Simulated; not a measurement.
# Simulated STM of 2H-VSSe, 2 layers, AA, part 2 of 5

What would an STM show on 2H-VSSe, 2 layers, AA at several biases?

Plane-wave DFT, LDA, built-in PAW (the session's first sound run).

So far. Step 2 (Relaxation): The lattice constant a goes from 3.250 to 3.168 Å.

## (3) Band densities for the images

This step: plane-wave DFT, LDA, built-in PAW; Tersoff-Hamann images.

In the Tersoff-Hamann model the current follows the density of the states between the Fermi level and the bias, at the tip's place. That density is a faint tail, so the mesh is dense, empty bands are added and converged tightly, and narrow windows give the spectrum.

The cell differs from the one that the last finished run ended in (c 50.582 → 26.452 Å).

input.yaml reads:

```yaml
crystal:
  lattice:
    - [3.1679913009, 0.0, 0.0]
    - [-1.5839956504, 2.7435609455, 0.0]
    - [0.0, 0.0, 26.4522789158]
  atoms:
    - { symbol: Se, position: [0.3333333333, 0.6666666667, 0.3213333727] }
    - { symbol: V, position: [0.0, 0.0, 0.3834903476], spin: 0.24 }
    - { symbol: S, position: [0.3333333333, 0.6666666667, 0.4357634579], spin: 0.01 }
    - { symbol: Se, position: [0.3333333333, 0.6666666667, 0.564225442] }
    - { symbol: V, position: [0.0, 0.0, 0.6259706149], spin: -0.27 }
    - { symbol: S, position: [0.3333333333, 0.6666666667, 0.6786666273], spin: -0.01 }
magnetization:
  spin_polarized: true
kpoints:
  mp_grid: { grid: [24, 24, 1] }
hamiltonian:
  xc: lda
scf:
  occupations: { method: fermi_dirac, width: 0.05 }
  convergence: { dr2_threshold: 1.0e-09 }
  n_extra_bands: 13
efield:
  axis: 3
  dipole_correction: true
  ramp_position: 0.97
  ramp_width: 0.06
output:
  band_densities:
    - { e_range: [-0.8, 0] }
    - { e_range: [-2.0, 0] }
    - { e_range: [-3.0, 0] }
    - { e_range: [0, 0.8] }
    - { e_range: [0, 2.0] }
    - { e_range: [0, 3.0] }
    - { e_range: [-3.0, -2.8] }
    - { e_range: [-2.8, -2.6] }
    - { e_range: [-2.6, -2.4] }
    - { e_range: [-2.4, -2.2] }
    - { e_range: [-2.2, -2.0] }
    - { e_range: [-2.0, -1.8] }
    - { e_range: [-1.8, -1.6] }
    - { e_range: [-1.6, -1.4] }
    - { e_range: [-1.4, -1.2] }
    - { e_range: [-1.2, -1.0] }
    - { e_range: [-1.0, -0.8] }
    - { e_range: [-0.8, -0.6] }
    - { e_range: [-0.6, -0.4] }
    - { e_range: [-0.4, -0.2] }
    - { e_range: [-0.2, 0.0] }
    - { e_range: [0.0, 0.2] }
    - { e_range: [0.2, 0.4] }
    - { e_range: [0.4, 0.6] }
    - { e_range: [0.6, 0.8] }
    - { e_range: [0.8, 1.0] }
    - { e_range: [1.0, 1.2] }
    - { e_range: [1.2, 1.4] }
    - { e_range: [1.4, 1.6] }
    - { e_range: [1.6, 1.8] }
    - { e_range: [1.8, 2.0] }
    - { e_range: [2.0, 2.2] }
    - { e_range: [2.2, 2.4] }
    - { e_range: [2.4, 2.6] }
    - { e_range: [2.6, 2.8] }
    - { e_range: [2.8, 3.0] }
  band_residual_tolerance: 0.0001
  dos: { projected: true, e_range: [-5, 4] }
  write_potential: true
  write_density: true
  volumetric_format: npy
```

Started as:

```sh
> dft run input.yaml --threads 4 --pin off --max-ram 6144MiB --backend cpu --events-out ev --progress --plain --runs-dir out
```

Numbers of over 12 decimals in the logs are rounded to 6 here.

Log:

```text
[...]
Crystal: 6 atoms, lattice volume = 229.912 Å³
Basis set: ecut = 420 eV, 4469 PW (Γ)
Bands: 48, of which v1, the nominal top of the filled ones, is band 35 counted from 1 (34 counted from 0)
Symmetry: 6 space group operations
k-points: 61 of 576 (time reversal used)
[...]
Starting moments: Σ|m| = 0.53 μB on 4 of 6 sites
[...]
SCF iter   1: F=—  HF=-18231.690833 eV  |F-HF|=—  |Δ(HF+E_count)|=         —  Δρ=2.05e-2 (↑2.01e-2 ↓2.05e-2)  dr2=4.71e0  dr2_m=6.04e-2  M=-0.006 μB ∫|m|=0.109 μB  β_m=0.33  ethr=3.10e-3  p=0.000 e·Å  D=6.79e-9 V/Å  ΔV_dip=-0.00 eV  dr2_dipole=1.32e-1  V_vac-E_F(+/−)=6.91/6.91 eV  ⟨swp⟩=10.9  Hψ=30185  notcnv=0  defer=35
[...]
efield: sawtooth ramp at fractional position 0.9700 (set: `efield.ramp_position`, or a place that a band, a saddle search or an elastic batch's reference lends), width 0.0600; the density the first Hamiltonian is built on has a dipole p = 0.000 e·Å; the dipole correction subtracts the counter field D = 6.79e-9 V/Å, which shifts the + side's vacuum level by -0.00 eV against the − side's; the planar-averaged density in the ramp window peaks in size at 5.8e-7 e/Å³
[...]
SCF iter   2: F=—  HF=-18230.920074 eV  |F-HF|=—  |Δ(HF+E_count)|=   7.71e-1  Δρ=1.16e-2 (↑1.13e-2 ↓1.16e-2)  dr2=1.33e0  dr2_m=2.32e-2  M=-0.008 μB ∫|m|=0.129 μB  β_m=0.41  ethr=3.10e-3  p=-0.012 e·Å  D=-9.26e-3 V/Å  ΔV_dip=0.24 eV  dr2_dipole=1.14e-1  V_vac-E_F(+/−)=6.35/6.10 eV  ⟨swp⟩=2.1  Hψ=9270  notcnv=0  defer=488
density mixer auto → msr1: a metal under ldos (density of states about μ 1.10 of a free-electron gas's, 18 screened modes)
SCF iter   3: F=—  HF=-18231.255402 eV  |F-HF|=—  |Δ(HF+E_count)|=   3.35e-1  Δρ=4.26e-3 (↑4.17e-3 ↓4.26e-3)  dr2=1.59e-1  dr2_m=1.99e-3  M=-0.010 μB ∫|m|=0.153 μB  β_m=0.59  ethr=1.91e-3  p=-0.007 e·Å  D=-5.44e-3 V/Å  ΔV_dip=0.14 eV  dr2_dipole=7.42e-3  V_vac-E_F(+/−)=5.88/5.74 eV  ⟨swp⟩=2.0  Hψ=8447  notcnv=0  defer=488
[...]
SCF iter  32: F=-18231.396344 eV  HF=-18231.396344 eV  |F-HF|=2.91e-11  |Δ(HF+E_count)|=  5.46e-11  Δρ=1.69e-8 (↑1.36e-8 ↓1.69e-8)  dr2=5.37e-12  dr2_m=3.54e-14  M=-0.132 μB ∫|m|=0.493 μB  ethr=1.00e-12  p=-0.010 e·Å  D=-8.22e-3 V/Å  ΔV_dip=0.22 eV  dr2_dipole=1.18e-12  V_vac-E_F(+/−)=5.96/5.74 eV  ⟨swp⟩=1.5  Hψ=12989  notcnv=0
SCF 1 converged in 32 iterations: F = -18231.396344 eV  dr2 = 5.37e-12
[...]
at 7 of the mixer's solves, the last at iteration 22, it left a direction of its history that read negative out of its fit and stepped the other way along it
[...]
SCF converged after 32 iterations
an eigenvalue changed by more than its tolerance at an iteration that met the thresholds in force, so the SCF went on 1 time: the last check found none over its tolerance
Magnetization: -0.1322 μB (34.9339 up, 35.0661 down)
Absolute magnetization: 0.4925 μB (∫|ρ↑−ρ↓|, with the PAW one-centre terms)
[...]
Per-site moments (μB) at R_I (Å): [(-0.00184493, 1.014512), (0.121280, 0.945819), (0.0045869, 0.945819), (0.00379763, 1.011514), (-0.219965, 0.948609), (-0.00800113, 0.948609)]
Free energy (F): -18231.396344 eV
[...]
Internal energy: -18231.343933 eV  (E = F + TS)
E sigma→0 (E₀):  -18231.370139 eV
Entropy (-TS):   -0.052412 eV (-8.735 meV/atom)
Fermi energy:    1.538580 eV
Dipole field:    D = -0.008215 V/Å  (p = -0.010437 e·Å, saw-weighted, corrected)
Work function:   Φ+ = 5.9567 eV   Φ− = 5.7394 eV
Levels:          The Fermi level and band energies are counted from a zero that moves with the ramp; work functions are not
[...]
--- Band table (eV; the first three rows and the last of 122) ---
  k-point 0 ↑: bands = [... 31 lower, 0.9347, 0.9984, 0.9984, 1.9929, 2.3561, 4.4588, 4.4588, 4.5549, ... 9 higher]
  k-point 1 ↑: bands = [... 31 lower, 0.9096, 0.9680, 0.9763, 1.9926, 2.3391, 4.3864, 4.4780, 4.4882, ... 9 higher]
  k-point 2 ↑: bands = [... 31 lower, 0.8292, 0.8857, 0.9295, 1.9820, 2.2823, 4.1857, 4.2779, 4.4001, ... 9 higher]
  k-point 60 ↓: bands = [... 31 lower, -1.5866, -0.1433, 0.3868, 1.7980, 1.9504, 2.7814, 2.9573, 3.8944, ... 9 higher]
--- Band densities, each state counted as filled ---
  window                                       electrons  max residual (eV)  cut levels
  e_range: [-0.8, 0]                 1.454861 + 1.590278             2.0e-6           0
  e_range: [-2, 0]                   4.779514 + 4.946181             2.0e-6           0
  e_range: [-3, 0]                   7.253472 + 7.378472             2.0e-6           0
  e_range: [0, 0.8]                  1.081597 + 0.925347             1.0e-5           0
  e_range: [0, 2]                    3.335069 + 3.366319             4.9e-5           0
  e_range: [0, 3]                    6.472222 + 6.361111             4.9e-5           0
  e_range: [-3, -2.8]                0.385417 + 0.427083             1.7e-6           0
  e_range: [-2.8, -2.6]              0.552083 + 0.458333             1.8e-6           0
  e_range: [-2.6, -2.4]              0.567708 + 0.614583             1.5e-6           0
  e_range: [-2.4, -2.2]              0.527778 + 0.543403             1.7e-6           0
  e_range: [-2.2, -2]                0.440972 + 0.388889             1.9e-6           0
  e_range: [-2, -1.8]                0.399306 + 0.430556             1.4e-6           0
  e_range: [-1.8, -1.6]              0.498264 + 0.498264             1.1e-6           0
  e_range: [-1.6, -1.4]              0.552083 + 0.531250             1.6e-6           0
  e_range: [-1.4, -1.2]              0.418403 + 0.418403             1.3e-6           0
  e_range: [-1.2, -1]                0.623264 + 0.685764             9.3e-7           0
  e_range: [-1, -0.8]                0.833333 + 0.791667             1.3e-6           0
  e_range: [-0.8, -0.6]              0.451389 + 0.430556             1.0e-6           0
  e_range: [-0.6, -0.4]              0.107639 + 0.133681             1.1e-6           0
  e_range: [-0.4, -0.2]              0.250000 + 0.348958             1.6e-6           0
  e_range: [-0.2, 0]                 0.645833 + 0.677083             2.0e-6           0
  e_range: [0, 0.2]                  0.572917 + 0.531250             7.2e-6           0
  e_range: [0.2, 0.4]                0.305556 + 0.265625             6.8e-6           0
  e_range: [0.4, 0.6]                0.140625 + 0.065972             7.4e-6           0
  e_range: [0.6, 0.8]                0.062500 + 0.062500             1.0e-5           0
  e_range: [0.8, 1]                  0.001736 + 0.001736             1.4e-5           0
  e_range: [1, 1.2]                  0.000000 + 0.000000                  -           0
  e_range: [1.2, 1.4]                0.034722 + 0.065972             2.9e-5           0
  e_range: [1.4, 1.6]                0.201389 + 0.362847             3.2e-5           0
  e_range: [1.6, 1.8]                0.765625 + 1.015625             4.9e-5           0
  e_range: [1.8, 2]                  1.250000 + 0.994792             4.9e-5           0
  e_range: [2, 2.2]                  0.807292 + 0.651042             2.9e-5           0
  e_range: [2.2, 2.4]                0.388889 + 0.430556             3.2e-5           0
  e_range: [2.4, 2.6]                0.576389 + 0.670139             2.2e-5           0
  e_range: [2.6, 2.8]                0.847222 + 0.715278             1.3e-5           0
  e_range: [2.8, 3]                  0.517361 + 0.527778             1.0e-5           0
```

Wall time 1.9 min (4 threads of Intel Xeon Platinum 8259CL at 2.50GHz (Skylake/Cascade Lake), shared host); peak memory 1.7 GiB; 7.1 min of CPU time.

The column dr2 measures how far the density is from self-consistency, as an energy; F and HF (Harris–Foulkes) agree once it is small.

This step gave:

```
energy at zero smearing        : -18231.3701 eV
total moment                   : -0.1322 μB
site moments                   : -0.001845, 0.1213, 0.004587, 0.003798, -0.2200, -0.008001 μB
work function, upper face      : 5.957 eV
work function, lower face      : 5.739 eV
dipole along the normal        : -0.01044 e·Å
decay constant at -0.8 V       : 1.427 Å⁻¹
decay constant at -2 V         : 1.492 Å⁻¹
decay constant at -3 V         : 1.501 Å⁻¹
decay constant at +0.8 V       : 1.224 Å⁻¹
decay constant at +2 V         : 1.224 Å⁻¹
decay constant at +3 V         : 1.100 Å⁻¹
step between the vacuum levels : 0.2173 eV
```

Tip height over the top atom over a1 and a2. Constant current at the density 4.742e-04 e/Å^3, sample bias +3 V, tip polarisation 0.4 along the up spin.

Ten even steps from '0' (2.942 Å) to '9' (3.028 Å):
```
001234567888888765432100
011245678889888765421100
122346678899887664322111
234466789999987664432111
345667899999987665433223
456678999999987665443334
567789999999987765544445
678899999999988766555556
788899999999888776666667
888999999999888777767777
889999999999888877777788
888899999888888888888888
888888888888888888888888
888777778888888888888888
777666677778888888888887
666666666777888888888777
555445556677888888887766
444344455677888888877655
332233445667888888766544
221223345677888887765433
111112345677888877654321
000112345678888876543211
000113456778888776543110
000123456788888765432100
```
Columns: a1 from 0 to 0.958; rows upwards: a2 from 0 to 0.958.

Tip height over the top atom over a1 and a2. Constant current at the density 4.991e-07 e/Å^3, sample bias -0.8 V.

Ten even steps from '_' (4.42 Å) to '@' (4.57 Å):
```
____....::--==++****########****++==--::....____
__....::--==++**######%%######**++==--::....____
....::--==++**####%%%%%%%%####**++==--::....____
::::--==++**##%%%%@@@@@@%%%%##**++==--::::......
----==++**##%%%%@@@@@@@@%%%%##**++==----::::::::
--==++**##%%%%@@@@@@@@@@%%%%##**++==----::::::--
==++**##%%%%@@@@@@@@@@@@%%%%##**++====--------==
++**####%%@@@@@@@@@@@@@@%%####**++====------====
****##%%@@@@@@@@@@@@@@@@%%##****++============++
**####%%@@@@@@@@@@@@@@%%####****++==========++**
**##%%%%@@@@@@@@@@@@%%%%##****++++++====++++++**
######%%%%%%%%%%%%%%######****++++++++++++++****
**######%%%%%%%%######******++++++++++++++++****
****##############********++++++++++++++++++****
**********************++++++++++++++++++++++++**
++++++++++++++++++++++++++++++++++++++++++++++++
======================++++++++++++++++++++======
--------------==========++++++++++++++==========
--::::::::--------======++++++++++++======------
::......::::::----====++++++++++++++====----::::
..........::::----====++++++++++++====----::::..
________..::::--====++++******++++====--::::..__
________..::--====++************++====--::..____
______..::----==++******##******++==----::..____
```
Columns: a1 from 0 to 0.958; rows upwards: a2 from 0 to 0.958.

Tip height over the top atom over a1 and a2. Constant current at the density 1.065e-04 e/Å^3, sample bias -2 V, tip polarisation 0.4 along the up spin.

Ten even steps from '0' (2.70 Å) to '9' (3.19 Å):
```
001234566777777665432100
012345677888887765432100
123456778888887765432111
234567888999888765432212
345678899999988765432222
456788999999988765433233
567789999999987765433334
667889999999887665433345
678899999999887654433445
678899999998876654434456
778899999988776544444456
778889998887765544344556
778888888877655443344556
677788877766554433344556
667777776665544333344556
666666666554443333344455
555555555444433333344445
444444444444333333344444
333333333334444444433333
222222333344444444433332
111122233444555544433222
000112334455555554433211
000122345566666655432210
000123456667776665432100
```
Columns: a1 from 0 to 0.958; rows upwards: a2 from 0 to 0.958.

Tip height over the top atom over a1 and a2. Constant current at the density 1.400e-04 e/Å^3, sample bias -3 V.

Values in Å, 12 rows by 16 columns, each cell a mean:
```
2.82 2.85 2.91 2.96 3.01 3.04 3.07 3.08 3.08 3.06 3.03 2.99 2.94 2.89 2.84 2.81
2.87 2.92 2.99 3.03 3.08 3.10 3.12 3.12 3.11 3.09 3.05 3.00 2.94 2.89 2.85 2.84
2.94 2.99 3.05 3.09 3.13 3.15 3.15 3.15 3.13 3.10 3.05 3.00 2.93 2.89 2.87 2.89
3.00 3.04 3.10 3.13 3.16 3.17 3.16 3.15 3.12 3.08 3.03 2.98 2.92 2.90 2.91 2.94
3.03 3.08 3.12 3.14 3.16 3.16 3.15 3.13 3.09 3.05 2.99 2.95 2.91 2.91 2.94 2.98
3.05 3.08 3.12 3.13 3.14 3.14 3.12 3.09 3.04 3.00 2.95 2.92 2.90 2.91 2.96 3.00
3.04 3.07 3.09 3.10 3.10 3.09 3.06 3.03 2.99 2.95 2.91 2.89 2.90 2.92 2.96 3.00
3.01 3.03 3.04 3.04 3.03 3.02 2.99 2.96 2.93 2.90 2.88 2.88 2.89 2.92 2.95 2.98
2.96 2.97 2.97 2.97 2.96 2.95 2.93 2.91 2.90 2.89 2.88 2.89 2.90 2.91 2.93 2.95
2.90 2.90 2.90 2.90 2.90 2.90 2.91 2.91 2.91 2.91 2.91 2.91 2.91 2.90 2.90 2.90
2.83 2.83 2.84 2.86 2.89 2.91 2.94 2.95 2.96 2.97 2.96 2.94 2.92 2.90 2.87 2.85
2.80 2.81 2.85 2.89 2.94 2.97 3.00 3.02 3.03 3.02 3.00 2.97 2.93 2.89 2.84 2.81
```
Columns: a1 from 0 to 0.958; rows upwards: a2 from 0 to 0.958.

Density over a1 and a2. Constant height 4.5 Å over the top atom, sample bias -2 V, tip polarisation 0.4 along the up spin.

Ten even steps from '0' (0.94 × 1e-6 e/Å³) to '9' (1.54 × 1e-6 e/Å³):
```
000122345566665543221000
001123456677766543211000
011234567777776543211000
122345678888876543221101
223456788998876543221111
234567899999876543221112
345678999999876543222222
456788999998876543222223
456789999998765443222234
567789999987765433222334
567788998877654433223344
567788888776544333233344
566777777665443332233344
556666666554433322233344
455555555444333222233344
444444444433332222233334
333333333333322222233333
222222222222222222222222
221122222222333333222222
111111122223333333222211
000011122233333333222111
000001122334444433221100
000011223444444443221100
000012234455555443221000
```
Columns: a1 from 0 to 0.958; rows upwards: a2 from 0 to 0.958.

The local density of states 4 A over the top atom by energy, zero at the Fermi level; values in e/(Å³ eV):

```tsv
energy (eV)	mean over the cell	over S (atom 6)	over V (atom 5)
-2.90	6.8e-7	7.6e-7	7.6e-7
-2.70	8.9e-7	1.0e-6	9.2e-7
-2.50	1.8e-6	2.0e-6	1.8e-6
-2.30	2.5e-6	2.8e-6	2.4e-6
-2.10	1.6e-6	1.7e-6	1.5e-6
-1.90	5.6e-7	6.1e-7	5.2e-7
-1.70	2.1e-6	3.6e-6	1.2e-6
-1.50	4.0e-6	5.8e-6	2.9e-6
-1.30	3.3e-6	4.1e-6	2.8e-6
-1.10	2.7e-6	4.8e-6	1.4e-6
-0.90	3.7e-6	5.3e-6	2.6e-6
-0.70	3.5e-6	4.2e-6	3.1e-6
-0.50	1.2e-6	1.4e-6	9.1e-7
-0.30	2.1e-6	3.0e-6	1.1e-6
-0.10	3.6e-6	5.0e-6	2.4e-6
0.10	7.3e-6	8.7e-6	6.2e-6
0.30	1.9e-5	2.0e-5	1.8e-5
0.50	8.3e-6	8.8e-6	7.9e-6
0.70	3.3e-6	3.5e-6	3.2e-6
0.90	1.4e-7	1.5e-7	1.4e-7
1.10	0	0	0
1.30	9.2e-9	2.1e-8	4.6e-9
1.50	1.7e-6	1.9e-6	1.5e-6
1.70	8.1e-6	8.7e-6	7.6e-6
1.90	1.1e-5	1.2e-5	1.0e-5
2.10	4.9e-6	5.5e-6	4.4e-6
2.30	1.2e-5	1.2e-5	1.1e-5
2.50	9.8e-5	9.6e-5	9.7e-5
2.70	6.0e-5	5.8e-5	5.7e-5
2.90	2.8e-5	2.7e-5	2.7e-5
```

Spin polarisation of the vacuum states at 4 A against energy, zero at the Fermi level:

```tsv
energy (eV)	mean over the cell	over S (atom 6)	over V (atom 5)
-2.90	-0.214	-0.226	-0.181
-2.70	0.155	0.146	0.153
-2.50	-3.2e-4	7.6e-5	-5.2e-4
-2.30	0.0375	0.0360	0.0422
-2.10	-0.0547	-0.0482	-0.0562
-1.90	0.211	0.210	0.229
-1.70	0.00462	-0.0230	0.0557
-1.50	0.00664	0.00642	0.00693
-1.30	0.0281	0.0225	0.0326
-1.10	0.0990	0.0823	0.146
-0.90	-0.0158	0.00932	-0.0479
-0.70	0.0249	0.0307	0.0204
-0.50	-0.0985	-0.161	0.0127
-0.30	-0.411	-0.397	-0.477
-0.10	-0.168	-0.145	-0.246
0.10	-0.278	-0.222	-0.352
0.30	-0.317	-0.299	-0.334
0.50	0.997	0.997	0.997
0.70	0.811	0.811	0.812
0.90	0.686	0.685	0.687
1.10	-	-	-
1.30	-0.996	-0.995	-1.000
1.50	-0.799	-0.795	-0.803
1.70	-0.471	-0.452	-0.476
1.90	0.195	0.194	0.205
2.10	0.382	0.341	0.391
2.30	-0.876	-0.836	-0.915
2.50	-0.143	-0.142	-0.138
2.70	0.449	0.453	0.459
2.90	0.234	0.227	0.228
```

States from 0 to 0.8 eV. The planar mean of the window's density by height over the top atom:

```tsv
height over the top atom (Å)	planar mean of the window's density (e/Å³)
1.50	0.00256
1.75	0.00149
2.00	8.6e-4
2.25	4.9e-4
2.50	2.7e-4
2.75	1.5e-4
3.00	8.5e-5
3.25	4.7e-5
3.50	2.6e-5
3.75	1.4e-5
4.00	7.5e-6
4.25	4.1e-6
4.50	2.2e-6
4.75	1.2e-6
5.00	6.4e-7
5.25	3.4e-7
5.50	1.9e-7
5.75	1.0e-7
6.00	5.4e-8
6.25	2.9e-8
6.50	1.6e-8
6.75	8.5e-9
```

Projected DOS per atom over height of the atomic layer and energy from the Fermi level. Layers: Se V S Se V S from below.

Values in states/eV, 22 rows by 6 columns, each cell a mean:
```
0.76 1.61 0.69 0.75 1.59 0.69
0.67 1.08 0.49 0.64 1.05 0.49
0.40 1.44 0.72 0.45 1.32 0.63
0.44 1.63 0.64 0.45 2.03 0.84
0.69 2.64 0.30 0.59 2.42 0.28
0.60 3.50 0.28 0.60 3.41 0.26
0.01 0.25 0.01 0.02 0.28 0.01
0.00 0.08 0.03 0.01 0.05 0.01
0.02 0.46 0.14 0.05 0.48 0.11
0.21 2.08 0.37 0.23 2.05 0.36
0.10 0.89 0.22 0.15 1.17 0.28
1.15 1.13 0.45 1.08 0.79 0.45
1.34 1.00 0.62 1.35 1.00 0.69
1.36 0.61 0.75 1.05 0.62 0.92
0.43 0.77 0.69 0.46 0.89 0.77
0.63 0.98 1.01 0.64 1.00 1.02
0.67 0.73 0.97 0.66 0.69 0.97
0.64 0.39 0.76 0.58 0.38 0.78
0.85 0.55 1.02 0.86 0.63 1.24
0.83 0.49 1.18 0.89 0.38 0.78
0.59 0.31 0.50 0.59 0.37 0.63
1.02 0.65 1.18 1.00 0.67 1.23
```
Columns: height of the atomic layer (Å) from 8.5 to 18.0 (not evenly spaced); rows upwards: energy from the Fermi level (eV) from -4.97 to 3.92.

Site moment by atom:

```tsv
atom	site moment (μB)
Se1	-0.002
V2	0.121
S3	0.005
Se4	0.004
V5	-0.220
S6	-0.008
```

Spin density in the ca plane at fractional y = 0.667, with atoms of Se and S within 0.2 Å of it.

Values in units of 1e-2 e/Å³, 5 rows by 16 columns, each cell a mean:
```
 0.0  0.0  0.0  0.0  0.0  0.0  0.0  0.0  0.7  0.7  0.1  0.0  0.0  0.0 -0.4 -2.0
 0.0  0.0  0.0  0.0  0.0  0.0  0.0  0.0  0.5  0.4  0.1  0.0  0.0  0.0 -0.3 -1.2
 0.0  0.0  0.0  0.0  0.0  0.0 -0.1  0.0  0.0  0.0  0.2  0.2  0.1  0.0  0.1 -0.2
 0.0  0.0  0.0  0.0  0.0  0.0 -0.1  0.0  0.0  0.0  0.2  0.2  0.1  0.0  0.2  0.0
 0.0  0.0  0.0  0.0  0.0  0.0  0.0  0.0  0.3  0.3  0.1  0.1  0.0  0.1 -0.2 -0.8
```
Columns run along c (16.0 Å, from fractional 0.05 to 0.65 of the cell), rows up along a (3.2 Å). Atoms in or near the plane, at fractional coordinates: Se at (0.32, 0.33), S at (0.44, 0.33), Se at (0.56, 0.33).

[end of part 2 of 5]

[Logs are printed without paths, hosts, clocks, repeated set-up lines and the standing remarks that a program may print on its own settings, such as how far it seeks lower states.]

[Hosts, paths, dates, database ids (printed as entryN), source tags and the programs' standing remarks are cut or masked in the printed files.]
